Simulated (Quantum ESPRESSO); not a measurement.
# 2H-WSeTe, 1 layer: a series in biaxial strain, part 4 of 7

Aim: how the results for 2H-WSeTe, 1 layer change with biaxial strain.

Quantum ESPRESSO 7.5; plane-wave DFT, PBE, GBRV ultrasoft pseudopotentials.

So far. Step 2 (Variable-cell relaxation of the reference):  The last row is no step: it is a fresh SCF in the final cell with a new plane-wave basis, -0 meV from the row before. Step 3 (Relaxation with pw.x, -4 %): The relaxation lowers the energy by 18 meV an atom.

**6. Band structure, -4 %**

Bands along a path place the edges.

File m0.bands.in:

```
&control
  prefix = 'm0.bands'
  outdir = './out'
  pseudo_dir = './pseudo'
  calculation = 'bands'
  tefield = .true.
  dipfield = .true.
/
&system
  ibrav = 0
  nat = 3
  ntyp = 3
  ecutwfc = 40
  ecutrho = 200
  occupations = 'smearing'
  smearing = 'fd'
  degauss = 0.002
  edir = 3
  emaxpos = 0.97
  eopreg = 0.04
  eamp = 0.0
  nbnd = 19
/
&electrons
  conv_thr = 1e-07
  mixing_beta = 0.4
  electron_maxstep = 120
  mixing_mode = 'plain'
/
ATOMIC_SPECIES
  Te  127.6000  te_pbe_v1.uspp.F.UPF
  W   183.8400  w_pbe_v1.2.uspp.F.UPF
  Se  78.9710  se_pbe_v1.uspp.F.UPF
CELL_PARAMETERS angstrom
  3.30244982016000 0.00000000000000 0.00000000000000
  -1.65122491008000 2.86000543968000 0.00000000000000
  0.00000000000000 0.00000000000000 18.85754675600000
ATOMIC_POSITIONS crystal
  Te  0.333333333300 0.666666666700 0.403902499300
  W   0.000000000000 0.000000000000 0.507076173500
  Se  0.333333333300 0.666666666700 0.595870564200
K_POINTS crystal_b
4
  0.0000000000 0.0000000000 0.0000000000 12
  0.5000000000 0.0000000000 0.0000000000 12
  0.3333333333 0.3333333333 0.0000000000 12
  0.0000000000 0.0000000000 0.0000000000 1
```

On the command line:

```
$ cp -r out/m0.scf.save out/m0.bands.save
$ cp out/m0.scf.xml out/m0.bands.xml
$ OMP_NUM_THREADS=1 mpirun -n 8 pw.x -nk 8 -in m0.bands.in > m0.bands.out
```

The program printed:

```text
[banner, memory and clock lines left out]
Program PWSCF v.7.5 starts

          URL

     Presently no symmetry can be used with electric field

     Atomic positions and unit cell read from directory:
     ./out/m0.bands.save/

     G-vector sticks info

     bravais-lattice index     =            0
     lattice parameter (alat)  =       6.2407  a.u.
     unit-cell volume          =    1201.9458 (a.u.)^3
     number of atoms/cell      =            3
     number of atomic types    =            3
     number of electrons       =        26.00
     number of Kohn-Sham states=           19
     kinetic-energy cutoff     =      40.0000  Ry
     charge density cutoff     =     200.0000  Ry
     Exchange-correlation= SLA  PW   PBE  PBE
                           (   1   4   3   4   0   0   0)

     celldm(1)=   6.240726  celldm(2)=   0.000000  celldm(3)=   0.000000
     celldm(4)=   0.000000  celldm(5)=   0.000000  celldm(6)=   0.000000

     crystal axes: (cart. coord. in units of alat)
               a(1) = (   1.000000   0.000000   0.000000 )
               a(2) = (  -0.500000   0.866025   0.000000 )
               a(3) = (   0.000000   0.000000   5.710169 )

     reciprocal axes: (cart. coord. in units 2 pi/alat)
               b(1) = (  1.000000  0.577350 -0.000000 )
               b(2) = (  0.000000  1.154701  0.000000 )
               b(3) = (  0.000000 -0.000000  0.175126 )

     PseudoPot. # 1 for Te read from file:
     ./pseudo/te_pbe_v1.uspp.F.UPF
     Pseudo is Ultrasoft + core correction, Zval =  6.0
     Generated by new atomic code, or converted to UPF format
     Using radial grid of  891 points,  5 beta functions with:
                l(1) =   0
                l(2) =   0
                l(3) =   1
                l(4) =   1
                l(5) =   2
     Q(r) pseudized with  6 coefficients,  rinner =    1.800   1.800   1.800
                                                       1.800   1.800

     PseudoPot. # 2 for W  read from file:
     ./pseudo/w_pbe_v1.2.uspp.F.UPF
     Pseudo is Ultrasoft + core correction, Zval = 14.0
     Generated by new atomic code, or converted to UPF format
     Using radial grid of  923 points,  8 beta functions with:
                l(1) =   0
                l(2) =   0
                l(3) =   0
                l(4) =   1
                l(5) =   1
                l(6) =   2
                l(7) =   2
                l(8) =   3
     Q(r) pseudized with  6 coefficients,  rinner =    1.350   1.350   1.350
                                                       1.350   1.350   1.350
                                                       1.350

     PseudoPot. # 3 for Se read from file:
     ./pseudo/se_pbe_v1.uspp.F.UPF
     Pseudo is Ultrasoft + core correction, Zval =  6.0
     Generated by new atomic code, or converted to UPF format
     Using radial grid of  877 points,  6 beta functions with:
                l(1) =   0
                l(2) =   0
                l(3) =   1
                l(4) =   1
                l(5) =   2
                l(6) =   2
     Q(r) pseudized with  8 coefficients,  rinner =    1.300   1.300   1.300
                                                       1.300   1.300

     atomic species   valence    mass     pseudopotential
     Te                6.00   127.60000     Te( 1.00)
     W                14.00   183.84000     W ( 1.00)
     Se                6.00    78.97100     Se( 1.00)

     No symmetry found

   Cartesian axes

     site n.     atom                  positions (alat units)
         1        Te     tau(   1) = (  -0.0000000   0.5773503   2.3063516  )
         2        W      tau(   2) = (   0.0000000   0.0000000   2.8954907  )
         3        Se     tau(   3) = (  -0.0000000   0.5773503   3.4025217  )

     number of k points=    37  Fermi-Dirac smearing, width (Ry)=  0.0020
                       cart. coord. in units 2pi/alat
        k(    1) = (   0.0000000   0.0000000   0.0000000), wk =   0.0540541
        k(    2) = (   0.0416667   0.0240563   0.0000000), wk =   0.0540541
        k(    3) = (   0.0833333   0.0481125   0.0000000), wk =   0.0540541
        k(    4) = (   0.1250000   0.0721688   0.0000000), wk =   0.0540541
        k(    5) = (   0.1666667   0.0962250   0.0000000), wk =   0.0540541
        k(    6) = (   0.2083333   0.1202813   0.0000000), wk =   0.0540541
        k(    7) = (   0.2500000   0.1443376   0.0000000), wk =   0.0540541
        k(    8) = (   0.2916667   0.1683938   0.0000000), wk =   0.0540541
        k(    9) = (   0.3333333   0.1924501   0.0000000), wk =   0.0540541
        k(   10) = (   0.3750000   0.2165064   0.0000000), wk =   0.0540541
        k(   11) = (   0.4166667   0.2405626   0.0000000), wk =   0.0540541
        k(   12) = (   0.4583333   0.2646189   0.0000000), wk =   0.0540541
        k(   13) = (   0.5000000   0.2886751   0.0000000), wk =   0.0540541
        k(   14) = (   0.4861111   0.3127314   0.0000000), wk =   0.0540541
        k(   15) = (   0.4722222   0.3367877   0.0000000), wk =   0.0540541
        k(   16) = (   0.4583333   0.3608439   0.0000000), wk =   0.0540541
        k(   17) = (   0.4444444   0.3849002   0.0000000), wk =   0.0540541
        k(   18) = (   0.4305556   0.4089564   0.0000000), wk =   0.0540541
        k(   19) = (   0.4166667   0.4330127   0.0000000), wk =   0.0540541
        k(   20) = (   0.4027778   0.4570690   0.0000000), wk =   0.0540541
        k(   21) = (   0.3888889   0.4811252   0.0000000), wk =   0.0540541
        k(   22) = (   0.3750000   0.5051815   0.0000000), wk =   0.0540541
        k(   23) = (   0.3611111   0.5292377   0.0000000), wk =   0.0540541
        k(   24) = (   0.3472222   0.5532940   0.0000000), wk =   0.0540541
        k(   25) = (   0.3333333   0.5773503   0.0000000), wk =   0.0540541
        k(   26) = (   0.3055556   0.5292377   0.0000000), wk =   0.0540541
        k(   27) = (   0.2777778   0.4811252   0.0000000), wk =   0.0540541
        k(   28) = (   0.2500000   0.4330127   0.0000000), wk =   0.0540541
        k(   29) = (   0.2222222   0.3849002   0.0000000), wk =   0.0540541
        k(   30) = (   0.1944444   0.3367877   0.0000000), wk =   0.0540541
        k(   31) = (   0.1666667   0.2886751   0.0000000), wk =   0.0540541
        k(   32) = (   0.1388889   0.2405626   0.0000000), wk =   0.0540541
        k(   33) = (   0.1111111   0.1924501   0.0000000), wk =   0.0540541
        k(   34) = (   0.0833333   0.1443376   0.0000000), wk =   0.0540541
        k(   35) = (   0.0555556   0.0962250   0.0000000), wk =   0.0540541
        k(   36) = (   0.0277778   0.0481125   0.0000000), wk =   0.0540541
        k(   37) = (   0.0000000   0.0000000   0.0000000), wk =   0.0540541

[...]
k = 0.1667 0.0962 0.0000 (  5133 PWs)   bands (ev):

   -72.7965 -37.0824 -36.9458 -36.9042 -12.8723 -11.6190  -4.5982  -2.1846
    -1.5440  -0.6713  -0.2080   0.2733   0.4757   3.1372   3.7918   4.0386
     5.0429   5.2328   6.1234

          k = 0.2083 0.1203 0.0000 (  5121 PWs)   bands (ev):

   -72.7954 -37.0774 -36.9720 -36.9103 -12.6737 -11.4236  -4.3330  -2.5154
    -1.8676  -0.7278  -0.5126   0.2895   0.3244   2.7989   3.7926   3.8528
     5.1299   5.4935   6.4081

          k = 0.2500 0.1443 0.0000 (  5137 PWs)   bands (ev):

   -72.7941 -37.0721 -37.0003 -36.9172 -12.4530 -11.1864  -4.0649  -2.8933
    -2.2720  -0.8559  -0.7841   0.1416   0.3945   2.6241   3.6842   3.9086
     5.2140   5.7932   6.7395

          k = 0.2917 0.1684 0.0000 (  5143 PWs)   bands (ev):

   -72.7929 -37.0670 -37.0281 -36.9240 -12.2238 -10.9112  -3.9095  -3.2078
    -2.7419  -1.0126  -0.9814  -0.0282   0.5382   2.6084   3.5671   4.0880
     5.2782   6.1046   7.0284

          k = 0.3333 0.1925 0.0000 (  5141 PWs)   bands (ev):

   -72.7917 -37.0621 -37.0540 -36.9302 -12.0020 -10.6068  -4.1211  -3.3247
    -3.1078  -1.1651  -1.1075  -0.1330   0.6760   2.7045   3.5181   4.2887
     5.3195   6.3380   6.9713

          k = 0.3750 0.2165 0.0000 (  5125 PWs)   bands (ev):

   -72.7907 -37.0765 -37.0573 -36.9354 -11.8042 -10.2919  -4.5504  -3.6777
    -3.0259  -1.2952  -1.1772  -0.1436   0.7825   2.8603   3.5346   4.4706
     5.3412   6.1876   6.9411

          k = 0.4167 0.2406 0.0000 (  5141 PWs)   bands (ev):

   -72.7900 -37.0935 -37.0541 -36.9398 -11.6471 -10.0003  -4.9771  -3.9812
    -2.9249  -1.3935  -1.2075  -0.0722   0.8506   3.0290   3.5921   4.5939
     5.3491   5.7784   7.0990

          k = 0.4583 0.2646 0.0000 (  5134 PWs)   bands (ev):

   -72.7895 -37.1039 -37.0519 -36.9425 -11.5455  -9.7842  -5.2901  -4.1707
    -2.8739  -1.4543  -1.2171   0.0234   0.8857   3.1654   3.6517   4.6334
     5.3501   5.4679   7.3020

          k = 0.5000 0.2887 0.0000 (  5124 PWs)   bands (ev):

   -72.7893 -37.1074 -37.0512 -36.9433 -11.5103  -9.7026  -5.4062  -4.2350
    -2.8597  -1.4749  -1.2189   0.0672   0.8962   3.2199   3.6766   4.6276
     5.3496   5.3632   7.4440

          k = 0.4861 0.3127 0.0000 (  5128 PWs)   bands (ev):

   -72.7893 -37.1070 -37.0511 -36.9443 -11.5069  -9.6965  -5.3954  -4.2311
    -2.8548  -1.5029  -1.2107   0.0127   0.8856   3.2302   3.6865   4.6346
     5.2211   5.4287   7.5489

          k = 0.4722 0.3368 0.0000 (  5120 PWs)   bands (ev):

   -72.7893 -37.1054 -37.0509 -36.9473 -11.4971  -9.6786  -5.3629  -4.2197
    -2.8404  -1.5773  -1.1934  -0.1479   0.8624   3.2520   3.7186   4.6535
     5.0044   5.4977   7.7554

          k = 0.4583 0.3608 0.0000 (  5136 PWs)   bands (ev):

   -72.7892 -37.1029 -37.0507 -36.9524 -11.4812  -9.6493  -5.3092  -4.2019
    -2.8179  -1.6829  -1.1769  -0.4013   0.8408   3.2676   3.7723   4.6644
     4.7717   5.5831   7.8770

          k = 0.4444 0.3849 0.0000 (  5134 PWs)   bands (ev):

   -72.7891 -37.0995 -37.0502 -36.9592 -11.4599  -9.6096  -5.2350  -4.1793
    -2.7899  -1.8080  -1.1652  -0.7216   0.8284   3.2657   3.8314   4.4870
     4.7569   5.6807   7.9802

          k = 0.4306 0.4090 0.0000 (  5142 PWs)   bands (ev):

   -72.7889 -37.0951 -37.0498 -36.9674 -11.4343  -9.5610  -5.1414  -4.1547
    -2.7605  -1.9421  -1.1630  -1.0764   0.8274   3.2438   3.8522   4.3082
     4.8301   5.7828   8.0833

          k = 0.4167 0.4330 0.0000 (  5138 PWs)   bands (ev):

   -72.7888 -37.0898 -37.0492 -36.9769 -11.4058  -9.5053  -5.0297  -4.1313
    -2.7368  -2.0753  -1.4533  -1.1555   0.8386   3.2037   3.7823   4.2367
     4.9388   5.8817   8.1615

          k = 0.4028 0.4571 0.0000 (  5136 PWs)   bands (ev):

   -72.7886 -37.0837 -37.0486 -36.9874 -11.3760  -9.4453  -4.9023  -4.1130
    -2.7331  -2.1979  -1.8024  -1.1621   0.8626   3.1489   3.6527   4.2450
     5.0779   5.9703   8.1009

          k = 0.3889 0.4811 0.0000 (  5122 PWs)   bands (ev):

   -72.7885 -37.0769 -37.0479 -36.9981 -11.3467  -9.3843  -4.7624  -4.1038
    -2.7802  -2.3021  -2.0863  -1.1742   0.8986   3.0872   3.5194   4.2814
     5.2339   6.0419   7.8475

          k = 0.3750 0.5052 0.0000 (  5104 PWs)   bands (ev):

   -72.7884 -37.0696 -37.0472 -37.0089 -11.3199  -9.3266  -4.6153  -4.1072
    -2.9170  -2.3817  -2.2511  -1.1907   0.9433   3.0292   3.4015   4.3293
     5.3874   6.0914   7.5608

          k = 0.3611 0.5292 0.0000 (  5110 PWs)   bands (ev):

   -72.7882 -37.0622 -37.0470 -37.0194 -11.2980  -9.2776  -4.4703  -4.1261
    -3.1103  -2.4325  -2.3121  -1.2089   0.9895   2.9840   3.3065   4.3808
     5.5125   6.1202   7.3230

          k = 0.3472 0.5533 0.0000 (  5102 PWs)   bands (ev):

   -72.7882 -37.0552 -37.0465 -37.0284 -11.2832  -9.2434  -4.3445  -4.1627
    -3.2709  -2.4576  -2.3279  -1.2240   1.0262   2.9568   3.2434   4.4249
     5.5828   6.1388   7.1693

          k = 0.3333 0.5774 0.0000 (  5106 PWs)   bands (ev):

   -72.7882 -37.0516 -37.0465 -37.0327 -11.2778  -9.2305  -4.2780  -4.1981
    -3.3319  -2.4642  -2.3301  -1.2304   1.0409   2.9482   3.2211   4.4439
     5.5980   6.1489   7.1171

          k = 0.3056 0.5292 0.0000 (  5092 PWs)   bands (ev):

   -72.7883 -37.0601 -37.0469 -37.0207 -11.3031  -9.2927  -4.4004  -4.1207
    -3.1344  -2.4552  -2.3301  -1.1940   0.9770   2.9666   3.3029   4.3545
     5.6244   6.0872   7.2944

          k = 0.2778 0.4811 0.0000 (  5098 PWs)   bands (ev):

   -72.7887 -37.0677 -37.0485 -37.0023 -11.3861  -9.4905  -4.4378  -3.9822
    -2.7762  -2.4543  -2.3048  -1.0718   0.8299   2.9347   3.4747   4.1915
     5.6137   6.1207   7.6968

          k = 0.2500 0.4330 0.0000 (  5130 PWs)   bands (ev):

   -72.7893 -37.0677 -37.0516 -36.9836 -11.5301  -9.8034  -4.3027  -3.7237
    -2.7155  -2.3882  -2.0465  -0.8795   0.7037   2.7498   3.6302   4.0700
     5.4121   6.5032   7.8745

          k = 0.2222 0.3849 0.0000 (  5132 PWs)   bands (ev):

   -72.7903 -37.0590 -37.0553 -36.9656 -11.7292 -10.1792  -4.0319  -3.3462
    -2.9081  -2.3134  -1.5671  -0.6613   0.6642   2.4980   3.7280   3.8855
     5.2443   7.0356   7.2991

          k = 0.1944 0.3368 0.0000 (  5152 PWs)   bands (ev):

   -72.7915 -37.0613 -37.0413 -36.9490 -11.9701 -10.5659  -3.6996  -3.2685
    -2.7639  -2.1864  -1.0738  -0.4668   0.6898   2.3359   3.6336   3.7540
     5.1554   6.7353   7.5357

          k = 0.1667 0.2887 0.0000 (  5134 PWs)   bands (ev):

   -72.7929 -37.0669 -37.0173 -36.9340 -12.2348 -10.9269  -3.7348  -3.1585
    -2.2948  -1.9080  -0.6275  -0.3327   0.6962   2.3748   3.4782   3.6935
     5.1082   6.2503   7.1436

          k = 0.1389 0.2406 0.0000 (  5135 PWs)   bands (ev):

   -72.7944 -37.0732 -36.9890 -36.9210 -12.5025 -11.2421  -4.0845  -2.7404
    -1.9831  -1.3822  -0.3393  -0.2004   0.6581   2.6102   3.5121   3.6367
     5.0528   5.8252   6.6958

          k = 0.1111 0.1925 0.0000 (  5159 PWs)   bands (ev):

   -72.7958 -37.0795 -36.9599 -36.9105 -12.7522 -11.5027  -4.4291  -2.3395
    -1.7023  -0.8681  -0.2750   0.0267   0.6346   2.9726   3.6191   3.7859
     4.9721   5.4638   6.3111

          k = 0.0833 0.1443 0.0000 (  5145 PWs)   bands (ev):

   -72.7971 -37.0849 -36.9324 -36.9020 -12.9655 -11.7059  -4.7243  -2.0298
    -1.3951  -0.6859  -0.0413   0.1984   0.6431   3.4092   3.7981   4.0883
     4.9027   5.1730   6.0011

          k = 0.0556 0.0962 0.0000 (  5155 PWs)   bands (ev):

   -72.7981 -37.0891 -36.9106 -36.8961 -13.1278 -11.8511  -4.9484  -1.8333
    -1.1014  -0.7304   0.2256   0.3910   0.6450   3.7772   4.1888   4.3096
     4.8889   5.0091   5.7753

          k = 0.0278 0.0481 0.0000 (  5161 PWs)   bands (ev):

   -72.7987 -37.0919 -36.8962 -36.8925 -13.2290 -11.9382  -5.0880  -1.7314
    -0.8902  -0.7897   0.3906   0.5535   0.6258   4.0768   4.2376   4.6513
     4.9281   5.0754   5.6377

          k = 0.0000 0.0000 0.0000 (  5171 PWs)   bands (ev):

   -72.7989 -37.0928 -36.8914 -36.8914 -13.2634 -11.9672  -5.1354  -1.7007
    -0.8131  -0.8131   0.4626   0.6066   0.6066   4.2220   4.2220   4.6535
     5.1212   5.1212   5.5907

     XML data file, pseudopotentials, collected wavefunctions

                                        0.00s GPU  (     341 calls)
[key lines of the parts left out:]
Dipole field         -0.0008 Ry au,
```

It took 11 s on 8 MPI ranks of Arm Neoverse V1, shared host; peak memory 0.64 GiB.

Numbers from this step:

```
conduction bottom, on the run's zero : 2.336 eV
gap by band count                    : 1.295 eV
```

Band numbers count within the set of bands kept for display. Electronic bands along the path, in eV, zero at the highest filled level of the SCF mesh; v1 is the highest filled band, c1 the lowest empty one:

| point | v4 | v3 | v2 | v1 | c1 | c2 | c3 | c4 |
| --- | --- | --- | --- | --- | --- | --- | --- | --- |
| Γ | -1.85 | -0.58 | -0.43 | -0.43 | 3.18 | 3.18 | 3.61 | 4.08 |
| halfway | -1.90 | -1.83 | -0.90 | -0.65 | 1.58 | 2.64 | 2.87 | 4.17 |
| M | -2.52 | -2.26 | -0.97 | -0.14 | 2.18 | 2.64 | 3.59 | 4.31 |
| halfway | -3.12 | -2.49 | -2.20 | -0.20 | 2.16 | 2.74 | 3.20 | 3.90 |
| K | -3.51 | -3.37 | -2.27 | 0.00 | 1.91 | 2.18 | 3.40 | 4.56 |
| halfway | -2.95 | -1.67 | -1.37 | -0.35 | 1.33 | 2.44 | 2.65 | 4.07 |
| Γ | -1.85 | -0.58 | -0.43 | -0.43 | 3.18 | 3.18 | 3.61 | 4.08 |

Along this path the valence top lies at K and the conduction bottom between K and Γ.

(Continued in part 5 of 7.)

[Logs are printed without paths, hosts, clocks, repeated set-up lines and the standing remarks that a program may print on its own settings, such as how far it seeks lower states.]

[Hosts, paths, dates, database ids (printed as entryN), source tags and the programs' standing remarks are cut or masked in the printed files.]

[Maps of the electrostatic potential energy from the unnamed code leave out the sawtooth potential of an applied field or a dipole correction, so their vacuum need not be flat; planar profiles and work functions include it.]
